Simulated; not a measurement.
# What other settings do to the phonons of (BeTe)2(CuCl)2 [001] superlattice, started as zinc blende, part 2 of 2

Wanted: the effect of changed and faulty phonon settings on (BeTe)2(CuCl)2 [001] superlattice, started as zinc blende.

DFT LDA, scalar-relativistic, plane waves, PAW.

So far. Step 2 (Zone-centre response): Before it was imposed, the acoustic sum rule was missed by 6.0e-5 eV/Å². Small misses are needed for a sound result but don't prove that mesh and cutoff are converged. The lowest optical mode is imaginary, 185.0i cm⁻¹, so the energy falls along it.

The structure was built from a prototype and need not be the compound's stable phase.

## (4) Test: Fermi-Dirac smearing 0.25 eV

The change under test: Fermi-Dirac smearing 0.25 eV. Smearing changes how the states near the Fermi level or the gap screen a displacement. Against the base run the input also has a 2×2×1 q mesh.

Contents of input.yaml:

```yaml
crystal:
  lattice:
    - [2.7374255201, 2.7374255201, 0.0]
    - [-2.7842679642, 2.7842679642, 0.0]
    - [0.0, 0.0, 10.3385535665]
  atoms:
    - { symbol: Be, position: [0.0, 0.0, -0.0189889701] }
    - { symbol: Be, position: [0.5, 0.5, 0.2485454693] }
    - { symbol: Cl, position: [0.5, 0.0, 0.6476051841] }
    - { symbol: Cl, position: [1.0, 0.5, 0.8750092023] }
    - { symbol: Cu, position: [0.0, 0.0, 0.5166493212] }
    - { symbol: Cu, position: [0.5, 0.5, 0.7464496367] }
    - { symbol: Te, position: [0.5, 0.0, 0.1081335024] }
    - { symbol: Te, position: [1.0, 0.5, 0.3765966541] }
kpoints:
  mp_grid: { grid: [12, 12, 4] }
hamiltonian:
  xc: lda
scf:
  occupations: { method: fermi_dirac, width: 0.25 }
output:
  eigenvalues: true
phonons:
  method: dfpt
  qmesh: [2, 2, 1]
  temperatures: { t_max: 1000, t_step: 50 }
  qpath:
    path:
      - [[0.0, 0.0, 0.0], [0.5, 0.0, 0.0], [0.5, 0.5, 0.0], [0.0, 0.5, 0.0], [0.0, 0.0, 0.0], [0.0, 0.0, 0.5], [0.5, 0.0, 0.5], [0.5, 0.5, 0.5], [0.0, 0.5, 0.5], [0.0, 0.0, 0.5]]
      - [[0.5, 0.0, 0.0], [0.5, 0.0, 0.5]]
      - [[0.0, 0.5, 0.0], [0.0, 0.5, 0.5]]
      - [[0.5, 0.5, 0.0], [0.5, 0.5, 0.5]]
    npoints: 10
```

Run with:

```console
$ dft run input.yaml --threads 4 --pin off --max-ram 14336MiB --backend cpu --events-out ev --progress --plain --runs-dir out
```

Numbers of over 12 decimals in the logs are rounded to 6 here.

The log of the run:

```text
band count auto-derived: 57 (N_el = 88.0; filled up to band 44; 53 by the electrons, moments and atoms)
Engine: dft, aarch64-unknown-linux-gnu
Pseudopotentials: kind: paw
Pseudopotential: Be, paw, valence charge 2, recommended cutoff 420 eV (normal), Be.paw
Pseudopotential: Cl, paw, valence charge 7, recommended cutoff 420 eV (normal), Cl.paw
Pseudopotential: Cu, paw, valence charge 19, recommended cutoff 420 eV (normal), Cu.paw
Pseudopotential: Te, paw, valence charge 16, recommended cutoff 420 eV (normal), Te.paw
Functional definition: SPW92
  exchange = slater_x
  correlation = pw_c
Crystal: 8 atoms, lattice volume = 157.595 Å³
Basis set: ecut = 420 eV, 3115 PW (Γ), exchange–correlation on 54×54×144 points (8 copies of the dense FFT grid, shifted against one another)
Bands: 57, of which v1, the nominal top of the filled ones, is band 44 counted from 1 (43 counted from 0)
Symmetry: 4 space group operations
k-points: 147 of 576 (time reversal used)
Non-local potential: Be, projectors of the file, l = 0: 2, l = 1: 2, l = 2: 1
Non-local potential: Cl, projectors of the file, l = 0: 2, l = 1: 2, l = 2: 2
Non-local potential: Cu, projectors of the file, l = 0: 3, l = 1: 2, l = 2: 3, l = 3: 1
Non-local potential: Te, projectors of the file, l = 0: 2, l = 1: 2, l = 2: 2, l = 3: 2
PAW form: soft (Blöchl's): semilocal exchange-correlation on the pseudo side does not see the compensation charge
PAW frozen core: Be, regenerated for the run's functional, and the local potential with it (the file was generated under x = pbe(κ = 0.804, μ = 0.219515), c = pbe(β = 0.066725))
PAW frozen core: Cl, regenerated for the run's functional, and the local potential with it (the file was generated under x = pbe(κ = 0.804, μ = 0.219515), c = pbe(β = 0.066725))
PAW frozen core: Cu, regenerated for the run's functional, and the local potential with it (the file was generated under x = pbe(κ = 0.804, μ = 0.219515), c = pbe(β = 0.066725))
PAW frozen core: Te, regenerated for the run's functional, and the local potential with it (the file was generated under x = pbe(κ = 0.804, μ = 0.219515), c = pbe(β = 0.066725))
PAW one-centre angular grid: Be, 110 points (default); XC on 64 Gauss nodes
PAW one-centre angular grid: Cl, 110 points (default); XC on 64 Gauss nodes
PAW one-centre angular grid: Cu, 590 points (default); XC on 64 Gauss nodes
PAW one-centre angular grid: Te, 590 points (default); XC on 64 Gauss nodes
Initial density: superposition of atomic densities (neutral atoms: chi_scale 0, normalization atom), corrected by the library's trained network
Initial wavefunctions: pseudopotential atomic-orbital guess
Functional: x = slater, c = lda
SCF iter   1: F=—  HF=-29033.025683 eV  |F-HF|=—  |Δ(HF+E_count)|=         —  Δρ=1.19e-2  dr2=1.73e-1  ethr=1.77e-3  ⟨swp⟩=10.6  Hψ=40944  notcnv=0
preconditioner: auto → LDOS  [metal: Δε(μ)=0.330 eV  Ē_g=9.785 eV  σ=0.250 eV  W_gap=0.31  n_scr=48 (ndim 8)  ℏωp=21.3 eV  f_vac=0.027  D(μ)=0.57/eV (n_scr^D=2)  β→1.0]
SCF iter   2: F=—  HF=-29033.202100 eV  |F-HF|=—  |Δ(HF+E_count)|=   1.76e-1  Δρ=2.80e-2  dr2=7.95e-1  ethr=1.96e-4  ⟨swp⟩=2.1  Hψ=18102  notcnv=0  recentre
SCF iter   3: F=—  HF=-29032.995777 eV  |F-HF|=—  |Δ(HF+E_count)|=   2.06e-1  Δρ=6.76e-3  dr2=4.25e-2  ethr=1.96e-4  ⟨swp⟩=2.1  Hψ=17592  notcnv=0
SCF iter   4: F=—  HF=-29032.986159 eV  |F-HF|=—  |Δ(HF+E_count)|=   9.62e-3  Δρ=1.01e-3  dr2=9.90e-4  ethr=4.83e-5  ⟨swp⟩=2.0  Hψ=12417  notcnv=0
SCF iter   5: F=—  HF=-29032.986027 eV  |F-HF|=—  |Δ(HF+E_count)|=   1.32e-4  Δρ=4.83e-4  dr2=2.80e-4  ethr=1.13e-6  ⟨swp⟩=2.0  Hψ=14229  notcnv=0
SCF iter   6: F=—  HF=-29032.985962 eV  |F-HF|=—  |Δ(HF+E_count)|=   6.44e-5  Δρ=1.68e-4  dr2=4.58e-5  ethr=3.18e-7  ⟨swp⟩=2.0  Hψ=10525  notcnv=0
SCF iter   7: F=—  HF=-29032.985951 eV  |F-HF|=—  |Δ(HF+E_count)|=   1.13e-5  Δρ=5.04e-5  dr2=4.60e-6  ethr=5.21e-8  ⟨swp⟩=1.0  Hψ=8379  notcnv=0
SCF iter   8: F=—  HF=-29032.985945 eV  |F-HF|=—  |Δ(HF+E_count)|=   6.06e-6  Δρ=1.32e-5  dr2=5.49e-7  ethr=5.23e-9  ⟨swp⟩=2.2  Hψ=10682  notcnv=0
SCF iter   9: F=—  HF=-29032.985945 eV  |F-HF|=—  |Δ(HF+E_count)|=   4.93e-8  Δρ=4.81e-6  dr2=3.99e-8  ethr=6.23e-10  ⟨swp⟩=2.1  Hψ=11127  notcnv=0
SCF iter  10: F=—  HF=-29032.985945 eV  |F-HF|=—  |Δ(HF+E_count)|=   1.29e-9  Δρ=1.59e-6  dr2=9.03e-9  ethr=4.53e-11  ⟨swp⟩=2.0  Hψ=11036  notcnv=0
SCF iter  11: F=—  HF=-29032.985945 eV  |F-HF|=—  |Δ(HF+E_count)|=   1.60e-9  Δρ=4.73e-7  dr2=5.32e-10  ethr=1.03e-11  ⟨swp⟩=2.1  Hψ=13193  notcnv=0
SCF iter  12: F=—  HF=-29032.985945 eV  |F-HF|=—  |Δ(HF+E_count)|=  5.82e-11  Δρ=1.76e-7  dr2=3.72e-11  ethr=1.00e-12  ⟨swp⟩=2.2  Hψ=12123  notcnv=0
SCF iter  13: F=-29032.985945 eV  HF=-29032.985945 eV  |F-HF|=3.64e-12  |Δ(HF+E_count)|=  1.82e-11  Δρ=7.55e-8  dr2=6.72e-12  ethr=1.00e-12  ⟨swp⟩=6.1  Hψ=35652  notcnv=0
SCF 1 converged in 13 iterations: F = -29032.985945 eV  dr2 = 6.72e-12
[...]
NSCF: frozen V_eff on 147 k-points
NSCF: frozen V_eff on 222 k-points
DFPT response loops at q = (0, 0, 0) (fractional): preconditioner auto → Kerker (q_TF=auto, 2.476 Å⁻¹) (partly filled bands, converged f_vac=0.021); β = 1.00, the filter's whole step (`scf.mixing.beta` (0.50) is not read by the response loops under this deck's `scf.mixing.preconditioner`; to damp them name `kerker` or `kerker_dos`, under which they read `scf.mixing.beta`, and type it under 1.00, their step now; both keys bind the ground state too); Broyden in place of MSR1
NSCF: frozen V_eff on 444 k-points
DFPT response loops at q = (0, -0.5, 0) (fractional): mixed as the last ones told, above
```

Wall time 20 min (4 threads of Arm Neoverse V1, shared host); peak memory 4.9 GiB.

The run was cut off at the time limit after its SCF cycle had converged; no result of it is taken.

The program's message: “Warning: RAYON”

## (5) What came out

| Item | Value |
| --- | --- |
| highest optical mode at the zone centre (no LO-TO term), base | 535 cm⁻¹ |
| lowest optical zone-centre mode, base | -185 cm⁻¹ |

**Reading.** With a typed displacement of 0.3 Å the run was stopped at its time limit after 701 s, which says nothing on the setting. With Fermi-Dirac smearing 0.25 eV the run was stopped at its time limit after 1223 s, which says nothing on the setting. The base run itself has imaginary modes: it ran to its end, but the structure is not a minimum. With no gap, or one that is small against the smearing, the frequencies hang on the k mesh and the smearing, most of all near Kohn anomalies. A semilocal functional can close a gap that the real compound would have, so the metallic treatment may be an artefact of the level. Spin-orbit coupling is left out, which can matter for the heavy elements here. The starting cell was built on a prototype and not taken from a measurement, so the phase need not exist. These are harmonic frequencies at zero temperature: anharmonic shifts, linewidths and thermal expansion are left out.

[Logs are printed without paths, hosts, clocks, repeated set-up lines and the standing remarks that a program may print on its own settings, such as how far it seeks lower states.]

[Hosts, paths, dates, database ids (printed as entryN), source tags and the programs' standing remarks are cut or masked in the printed files.]
